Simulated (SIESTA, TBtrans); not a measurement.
# Transport through 9 atomic layers of Ge(001), Ge-terminated, between Pd(100) leads (relaxed at zero bias, lead layers held)

A study of how the conductance of 9 atomic layers of Ge(001), Ge-terminated, between Pd(100) leads (relaxed at zero bias, lead layers held) changes with the level of theory. The current runs along the third cell vector; the first and last atoms are layers of the leads.

Program: SIESTA 5.4.2 and TBtrans 5.4.2. Level of theory: PBE, numerical atomic orbitals (DZP), PseudoDojo norm-conserving files converted to PSML; other levels are named step by step, in the first sound run; inputs show where later runs differ. Results are calculated unless marked as measured.

In doubt: a PseudoDojo file used here is known to give poor structures and forces, which bears on pressures, cells, forces and phonons.

## Step 1: Starting point

The cell holds 35 atoms: 26 Pd and 9 Ge. Its edges and angles: a = 3.940 Å, b = 3.940 Å, c = 39.103 Å, α = 90.0°, β = 90.0°, γ = 90.0°. Regions: left electrode layer, 8 atoms (8 Pd); scattering region, 19 atoms (10 Pd and 9 Ge); right electrode layer, 8 atoms (8 Pd). The structure's axis is c.

## Step 2: Relaxing the channel

The cell was put together by a script, and a conductance hangs on how the channel binds, so the channel relaxes first, in a cell of fixed length. The input lists the atoms that are held; the electrode layers are among them, since they must match the electrode run.

RELAX.fdf

```
SystemLabel RELAX
NumberOfAtoms 35
NumberOfSpecies 2
%block ChemicalSpeciesLabel
  1 46 Pd
  2 32 Ge
%endblock ChemicalSpeciesLabel
LatticeConstant 1.0 Ang
%block LatticeVectors
  3.940000 0.000000 0.000000
  0.000000 3.940000 0.000000
  0.000000 0.000000 39.102839
%endblock LatticeVectors
AtomicCoordinatesFormat Ang
%block AtomicCoordinatesAndAtomicSpecies
  0.000000 0.000000 0.985000 1
  1.970000 1.970000 0.985000 1
  1.970000 0.000000 2.955000 1
  0.000000 1.970000 2.955000 1
  0.000000 0.000000 4.925000 1
  1.970000 1.970000 4.925000 1
  1.970000 0.000000 6.895000 1
  0.000000 1.970000 6.895000 1
  0.000000 0.000000 8.865000 1
  1.970000 1.970000 8.865000 1
  1.970000 0.000000 10.835000 1
  0.000000 1.970000 10.835000 1
  0.000000 0.000000 12.637221 2
  1.970000 0.000000 14.119521 2
  1.970000 1.970000 15.601820 2
  0.000000 1.970000 17.084120 2
  0.000000 0.000000 18.566420 2
  1.970000 0.000000 20.048719 2
  1.970000 1.970000 21.531019 2
  0.000000 1.970000 23.013319 2
  0.000000 0.000000 24.495618 2
  1.970000 0.000000 26.297839 1
  0.000000 1.970000 26.297839 1
  0.000000 0.000000 28.267839 1
  1.970000 1.970000 28.267839 1
  1.970000 0.000000 30.237839 1
  0.000000 1.970000 30.237839 1
  0.000000 0.000000 32.207839 1
  1.970000 1.970000 32.207839 1
  1.970000 0.000000 34.177839 1
  0.000000 1.970000 34.177839 1
  0.000000 0.000000 36.147839 1
  1.970000 1.970000 36.147839 1
  1.970000 0.000000 38.117839 1
  0.000000 1.970000 38.117839 1
%endblock AtomicCoordinatesAndAtomicSpecies
XC.Functional GGA
XC.Authors PBE
PAO.BasisSize DZP
PAO.EnergyShift 0.01 Ry
PAO.SplitNorm 0.15
Mesh.Cutoff 200 Ry
ElectronicTemperature 1200 K
Spin non-polarized
MaxSCFIterations 100
SCF.MustConverge false
SCF.DM.Tolerance 0.001
SCF.H.Tolerance 0.01 eV
SCF.Mixer.Method Pulay
SCF.Mixer.Weight 0.1
SCF.Mixer.History 8
WriteMullikenPop 1
%block kgrid.MonkhorstPack
  4 0 0 0.0
  0 4 0 0.0
  0 0 1 0.0
%endblock kgrid.MonkhorstPack
Diag.ParallelOverK true
MD.TypeOfRun Broyden
MD.Steps 14
MD.MaxForceTol 0.1 eV/Ang
MD.MaxDispl 0.15 Ang
Geometry.Must.Converge false
WriteForces true
WriteMDXmol true
%block Geometry.Constraints
  atom [1 -- 8]
  atom [28 -- 35]
%endblock Geometry.Constraints
```

On the command line:

```
$ OMP_NUM_THREADS=1 mpirun -n 4 siesta RELAX.fdf > relax.out
```

What it wrote:

```text
[set-up: chosen lines alone; mixer, timer, moment and ruler lines and repeats of a warning are left out throughout]
                           *  WELCOME TO SIESTA  *
reinit: Reading from file RELAX.fdf
reinit: System Label: RELAX
Semicore shell(s) with  8 electrons included in the valence for Pd
Semicore shell(s) with 10 electrons included in the valence for Ge
%block PAO.Basis                 # Define Basis set
# WARNING: This information might be incomplete!
Pd                    5                    # Species label, number of l-shells
 n=4   0   1                         # n, l, Nzeta
   2.568
   1.000
 n=5   0   2                         # n, l, Nzeta
   7.504      5.540
   1.000      1.000
 n=4   1   1                         # n, l, Nzeta
   2.914
   1.000
 n=5   1   1                         # n, l, Nzeta
   7.504
   1.000
 n=4   2   2                         # n, l, Nzeta
   4.908      3.224
   1.000      1.000
Ge                    4                    # Species label, number of l-shells
 n=4   0   2                         # n, l, Nzeta
   5.264      3.748
   1.000      1.000
 n=4   1   2                         # n, l, Nzeta
   6.996      5.083
   1.000      1.000
 n=3   2   1                         # n, l, Nzeta
   2.782
   1.000
 n=4   2   1                         # n, l, Nzeta
   6.996
   1.000
%endblock PAO.Basis
siesta: System type = bulk
initatomlists: Number of atoms, orbitals, and projectors:     35   656   630
redata: Spin configuration                          = none
redata: Mesh Cutoff                                 =   200.0000 Ry
redata: Max. number of SCF Iter                     =      100
Total number of electrons:   594.000000
siesta: k-grid: Number of k-points = 11
  [ 1 -- 8 ]
  [ 28 -- 35 ]
                        Begin Broyden opt. move =      0
Attempting to read DM from file... Failed...
InitMesh: MESH = 36 x 36 x 360 = 466560
InitMesh: Mesh cutoff (required, used) =   200.000   230.736 Ry
[...]
iscf     Eharris(eV)        E_KS(eV)     FreeEng(eV)     dDmax    Ef(eV) dHmax(eV)
   scf:    1  -116989.975047  -117495.076091  -117496.632441  0.918401 -4.731156102.588634
   scf:    2   284156.040877    13273.526197    13272.303443  3.655531 -0.257355**********
   scf:    3  -101140.011793  -116498.473623  -116499.672947  3.630854 -3.792104205.723410
   scf:    4  -117841.686893  -117660.088176  -117661.694097  0.291573 -4.650289 44.875083
   scf:    5  -117658.601854  -117661.968306  -117663.583662  0.022396 -4.658151 41.898150
   scf:    6  -117665.384344  -117665.653930  -117667.272039  0.012171 -4.660190 40.837066
   scf:    7  -117681.289848  -117691.438102  -117693.072363  0.094801 -4.707068  8.988793
   scf:    8  -117682.554265  -117688.449176  -117690.080813  0.034327 -4.752115 20.000215
   scf:    9  -117693.047647  -117691.321963  -117692.954661  0.010920 -4.762581 15.008062
   scf:   10  -117668.889457  -117689.655138  -117691.281958  0.046032 -4.834158 17.659720
   scf:   11  -117685.320594  -117694.082998  -117695.704444  0.028013 -4.842675  9.734982
   scf:   12  -117694.833946  -117695.530774  -117697.153154  0.018587 -4.830274  2.211435
[... 140 or more further cycles, with the geometry moves between them ...]
   scf:    7  -117697.464387  -117695.836350  -117697.379226  0.007431 -4.885620  5.152112
   scf:    8  -117696.197448  -117696.031576  -117697.574420  0.001027 -4.884483  3.832618
   scf:    9  -117696.289022  -117696.179139  -117697.722907  0.001122 -4.881913  2.397907
   scf:   10  -117696.248061  -117696.275745  -117697.819778  0.001878 -4.878763  0.310724
   scf:   11  -117696.277724  -117696.277115  -117697.821126  0.000324 -4.878824  0.168761
   scf:   12  -117696.277258  -117696.277200  -117697.821297  0.000225 -4.878662  0.153679
   scf:   13  -117696.277426  -117696.277377  -117697.821636  0.000462 -4.878358  0.078146
   scf:   14  -117696.277354  -117696.277386  -117697.821722  0.000244 -4.878221  0.046214
   scf:   15  -117696.277209  -117696.277329  -117697.821757  0.000203 -4.878098  0.015858
   scf:   16  -117696.277401  -117696.277378  -117697.821756  0.000064 -4.878148  0.021219
   scf:   17  -117696.277362  -117696.277371  -117697.821761  0.000023 -4.878160  0.016777
   scf:   18  -117696.277306  -117696.277342  -117697.821766  0.000090 -4.878122  0.002222
SCF Convergence by DM+H criterion
max |DM_out - DM_in|         :     0.0000899153
max |H_out - H_in|      (eV) :     0.0022219378
SCF cycle converged after 18 iterations
[...]
siesta: E_KS(eV) =          -117696.2773
[...]
Max    0.063629    constrained
[...]
outcoor: Relaxed atomic coordinates (Ang):
[...]
siesta: Final energy (eV):
siesta:  Band Struct. =  -18107.676613
siesta:       Kinetic =   48557.899996
siesta:       Hartree =  144489.644493
siesta:         Edftu =       0.000000
siesta:       Eso     =       0.000000
siesta:    Ext. field =       0.000000
siesta:         Exch. =  -19177.566494
siesta:         Corr. =   -1130.117874
siesta:     Bulk bias =       0.000000
siesta:   Exch.-corr. =  -20307.684368
siesta:  Ion-electron = -339705.889532
siesta:       Ion-ion =   49269.752069
siesta:       Ekinion =       0.000000
siesta: D3 dispersion =       0.000000
siesta:         Total = -117696.277342
siesta:         Fermi =      -4.878122
[...]
WARNING: BASIS_ENTHALPY and BASIS_HARRIS_ENTHALPY files are deprecated. They will be removed in future releases.
[...]
Job completed
Job completed
```

The job ended after 14 min (4 MPI ranks of Arm Neoverse V1, shared host; peak memory 1.3 GiB).

Relaxation path:

| step | energy less that of the first step (eV) |
| --- | --- |
| 1 | 0.0000 |
| 2 | -0.2113 |
| 3 | -0.5604 |
| 4 | -0.5610 |
| 5 | -0.5837 |
| 6 | -0.5765 |

The atoms that moved most (Å):

| atom | dx | dy | dz | length |
| --- | --- | --- | --- | --- |
| Ge21 | 0.000 | 0.000 | 0.194 | 0.194 |
| Ge13 | 0.000 | 0.000 | -0.194 | 0.194 |
| Pd12 | 0.000 | 0.000 | 0.078 | 0.078 |
| Pd22 | 0.000 | 0.000 | -0.077 | 0.077 |
| Ge16 | 0.000 | 0.000 | 0.020 | 0.020 |
| Ge18 | 0.000 | 0.000 | -0.020 | 0.020 |
| Pd9 | 0.000 | 0.000 | 0.015 | 0.015 |
| Pd24 | 0.000 | 0.000 | -0.014 | 0.014 |

Final coordinates:

```cif
data_structure
_symmetry_space_group_name_H-M 'P 1'
_symmetry_Int_Tables_number 1
_cell_length_a 3.9400
_cell_length_b 3.9400
_cell_length_c 39.1028
_cell_angle_alpha 90.000
_cell_angle_beta 90.000
_cell_angle_gamma 90.000
_cell_volume 607.02
loop_
_atom_site_label
_atom_site_type_symbol
_atom_site_fract_x
_atom_site_fract_y
_atom_site_fract_z
_atom_site_occupancy
Pd1 Pd 0.00000 0.00000 0.02519 1
Pd2 Pd 0.50000 0.50000 0.02519 1
Pd3 Pd 0.50000 0.00000 0.07557 1
Pd4 Pd 0.00000 0.50000 0.07557 1
Pd5 Pd 0.00000 0.00000 0.12595 1
Pd6 Pd 0.50000 0.50000 0.12595 1
Pd7 Pd 0.50000 0.00000 0.17633 1
Pd8 Pd 0.00000 0.50000 0.17633 1
Pd9 Pd 0.00000 0.00000 0.22710 1
Pd10 Pd 0.50000 0.50000 0.22661 1
Pd11 Pd 0.50000 0.00000 0.27704 1
Pd12 Pd 0.00000 0.50000 0.27909 1
Ge13 Ge 0.00000 0.00000 0.31823 1
Ge14 Ge 0.50000 0.00000 0.36139 1
Ge15 Ge 0.50000 0.50000 0.39915 1
Ge16 Ge 0.00000 0.50000 0.43742 1
Ge17 Ge 0.00000 0.00000 0.47482 1
Ge18 Ge 0.50000 0.00000 0.51220 1
Ge19 Ge 0.50000 0.50000 0.55048 1
Ge20 Ge 0.00000 0.50000 0.58824 1
Ge21 Ge 0.00000 0.00000 0.63140 1
Pd22 Pd 0.50000 0.00000 0.67055 1
Pd23 Pd 0.00000 0.50000 0.67257 1
Pd24 Pd 0.00000 0.00000 0.72255 1
Pd25 Pd 0.50000 0.50000 0.72305 1
Pd26 Pd 0.50000 0.00000 0.77347 1
Pd27 Pd 0.00000 0.50000 0.77310 1
Pd28 Pd 0.00000 0.00000 0.82367 1
Pd29 Pd 0.50000 0.50000 0.82367 1
Pd30 Pd 0.50000 0.00000 0.87405 1
Pd31 Pd 0.00000 0.50000 0.87405 1
Pd32 Pd 0.00000 0.00000 0.92443 1
Pd33 Pd 0.50000 0.50000 0.92443 1
Pd34 Pd 0.50000 0.00000 0.97481 1
Pd35 Pd 0.00000 0.50000 0.97481 1
```

This step gave:

| Quantity | Value |
| --- | --- |
| free energy | -117697.8218 eV |
| Fermi energy | -4.878 eV |
| orbitals | 656 |
| largest force component on a free atom | 0.06363 eV/Å |
| geometry steps | 7 |

The path lists 6 of the run's 7 geometries; the energy of the last one is missing from the table. From the first geometry to the last the energy changes by -0.585 eV.

## Step 3: One principal layer of the lead

This step: PBE, numerical atomic orbitals (DZP), PseudoDojo norm-conserving files converted to PSML; periodic bulk run (SIESTA 5.4.2).

System of this step: principal layer of the lead. The cell holds 8 atoms: 8 Pd. Its edges and angles: a = 3.940 Å, b = 3.940 Å, c = 7.880 Å, α = 90.0°, β = 90.0°, γ = 90.0°. The structure's axis is c.

The half-infinite leads enter through self-energies, which come from the Hamiltonian of one bulk principal layer. This run also gives the lead's Fermi level, to which the junction is matched.

ELEC.fdf

```
SystemLabel ELEC
NumberOfAtoms 8
NumberOfSpecies 2
%block ChemicalSpeciesLabel
  1 46 Pd
  2 32 Ge
%endblock ChemicalSpeciesLabel
LatticeConstant 1.0 Ang
%block LatticeVectors
  3.940000 0.000000 0.000000
  0.000000 3.940000 0.000000
  0.000000 0.000000 7.880000
%endblock LatticeVectors
AtomicCoordinatesFormat Ang
%block AtomicCoordinatesAndAtomicSpecies
  0.000000 0.000000 0.985000 1
  1.970000 1.970000 0.985000 1
  1.970000 0.000000 2.955000 1
  0.000000 1.970000 2.955000 1
  0.000000 0.000000 4.925000 1
  1.970000 1.970000 4.925000 1
  1.970000 0.000000 6.895000 1
  0.000000 1.970000 6.895000 1
%endblock AtomicCoordinatesAndAtomicSpecies
XC.Functional GGA
XC.Authors PBE
PAO.BasisSize DZP
PAO.EnergyShift 0.01 Ry
PAO.SplitNorm 0.15
Mesh.Cutoff 300 Ry
ElectronicTemperature 300 K
Spin non-polarized
MaxSCFIterations 200
SCF.MustConverge true
SCF.DM.Tolerance 0.0001
SCF.H.Tolerance 0.001 eV
SCF.Mixer.Method Pulay
SCF.Mixer.Weight 0.05
SCF.Mixer.History 10
WriteMullikenPop 1
%block kgrid.MonkhorstPack
  8 0 0 0.0
  0 8 0 0.0
  0 0 12 0.0
%endblock kgrid.MonkhorstPack
Diag.ParallelOverK true
TS.HS.Save true
TS.DE.Save true
```

On the command line:

```
$ OMP_NUM_THREADS=1 mpirun -n 4 siesta ELEC.fdf > periodic.lead.out
```

What it wrote:

```text
[set-up: chosen lines alone; mixer, timer, moment and ruler lines and repeats of a warning are left out throughout]
                           *  WELCOME TO SIESTA  *
reinit: Reading from file ELEC.fdf
reinit: System Label: ELEC
Semicore shell(s) with  8 electrons included in the valence for Pd
Semicore shell(s) with 10 electrons included in the valence for Ge
%block PAO.Basis                 # Define Basis set
# WARNING: This information might be incomplete!
Pd                    5                    # Species label, number of l-shells
 n=4   0   1                         # n, l, Nzeta
   2.568
   1.000
 n=5   0   2                         # n, l, Nzeta
   7.504      5.540
   1.000      1.000
 n=4   1   1                         # n, l, Nzeta
   2.914
   1.000
 n=5   1   1                         # n, l, Nzeta
   7.504
   1.000
 n=4   2   2                         # n, l, Nzeta
   4.908      3.224
   1.000      1.000
Ge                    4                    # Species label, number of l-shells
 n=4   0   2                         # n, l, Nzeta
   5.264      3.748
   1.000      1.000
 n=4   1   2                         # n, l, Nzeta
   6.996      5.083
   1.000      1.000
 n=3   2   1                         # n, l, Nzeta
   2.782
   1.000
 n=4   2   1                         # n, l, Nzeta
   6.996
   1.000
%endblock PAO.Basis
siesta: System type = bulk
initatomlists: Number of atoms, orbitals, and projectors:      8   152   144
redata: Spin configuration                          = none
redata: Mesh Cutoff                                 =   300.0000 Ry
redata: Max. number of SCF Iter                     =      200
Total number of electrons:   144.000000
siesta: k-grid: Number of k-points = 424
Attempting to read DM from file... Failed...
InitMesh: MESH = 48 x 48 x 90 = 207360
InitMesh: Mesh cutoff (required, used) =   300.000   360.524 Ry
[...]
iscf     Eharris(eV)        E_KS(eV)     FreeEng(eV)     dDmax    Ef(eV) dHmax(eV)
   scf:    1   -29450.066745   -29485.292289   -29485.331885  0.466571 -4.824968  2.659064
   scf:    2   -29486.029108   -29485.668582   -29485.708199  0.018758 -4.911695  2.321378
   scf:    3   -29487.309479   -29486.851105   -29486.894308  0.125806 -5.512921  0.027051
   scf:    4   -29486.844147   -29486.848242   -29486.892102  0.005801 -5.543916  0.088212
   scf:    5   -29486.850481   -29486.850116   -29486.894755  0.006351 -5.534620  0.002425
   scf:    6   -29486.848281   -29486.849373   -29486.894194  0.002843 -5.549142  0.050518
   scf:    7   -29486.850560   -29486.850156   -29486.894755  0.002949 -5.534422  0.003205
   scf:    8   -29486.850127   -29486.850142   -29486.894756  0.000171 -5.535401  0.000379
mix: Pulay -- inversion failed, > SVD [rank/size] 4 / 7
   scf:    9   -29486.850152   -29486.850147   -29486.894757  0.000037 -5.535517  0.000171
SCF Convergence by DM+H criterion
max |DM_out - DM_in|         :     0.0000367668
max |H_out - H_in|      (eV) :     0.0001705798
SCF cycle converged after 9 iterations
[...]
siesta: E_KS(eV) =           -29486.8501
[...]
Max    0.006461    constrained
[...]
siesta: Final energy (eV):
siesta:  Band Struct. =   -4726.571936
siesta:       Kinetic =    9874.526635
siesta:       Hartree =    5747.681278
siesta:         Edftu =       0.000000
siesta:       Eso     =       0.000000
siesta:    Ext. field =       0.000000
siesta:         Exch. =   -4340.853594
siesta:         Corr. =    -261.008606
siesta:     Bulk bias =       0.000000
siesta:   Exch.-corr. =   -4601.862201
siesta:  Ion-electron =  -22291.705460
siesta:       Ion-ion =  -18215.490399
siesta:       Ekinion =       0.000000
siesta: D3 dispersion =       0.000000
siesta:         Total =  -29486.850147
siesta:         Fermi =      -5.535517
[...]
WARNING: BASIS_ENTHALPY and BASIS_HARRIS_ENTHALPY files are deprecated. They will be removed in future releases.
[...]
Mulliken Atomic Populations:
Atom #   charge [q] valence [e]  Species
     1     0.000000   18.000000  Pd
     2     0.000000   18.000000  Pd
     3     0.000000   18.000000  Pd
     4     0.000000   18.000000  Pd
     5    -0.000000   18.000000  Pd
     6    -0.000000   18.000000  Pd
     7    -0.000000   18.000000  Pd
     8    -0.000000   18.000000  Pd
--------------------
 Total    -0.000000
[...]
Job completed
Job completed
```

Elapsed: 31 s, on 4 MPI ranks; peak memory 0.84 GiB.

This step gave:

```
free energy                                    : -29486.8948 eV
Fermi energy                                   : -5.536 eV
orbitals                                       : 152
largest coupling past the next principal layer : 0 eV
```

SIESTA lists orbital radii in bohr. The longest on the lead's atoms, 7.50 bohr, is 3.97 Å, so two such orbitals overlap up to 7.94 Å; the nearest atoms of layers two apart are 10.05 Å apart. The projectors of the pseudopotentials let the Hamiltonian reach a little farther than the overlap.

A principal layer may touch only the next one. The stored Hamiltonian has no element past the next layer.

(Part 1 of 3 ends here.)

[Logs are printed without paths, hosts, clocks, repeated set-up lines and the standing remarks that a program may print on its own settings, such as how far it seeks lower states.]

[Hosts, paths, dates, database ids (printed as entryN), source tags and the programs' standing remarks are cut or masked in the printed files.]

[The hand estimate by Mott's formula is printed only where it lies within 25 % of the full integral.]
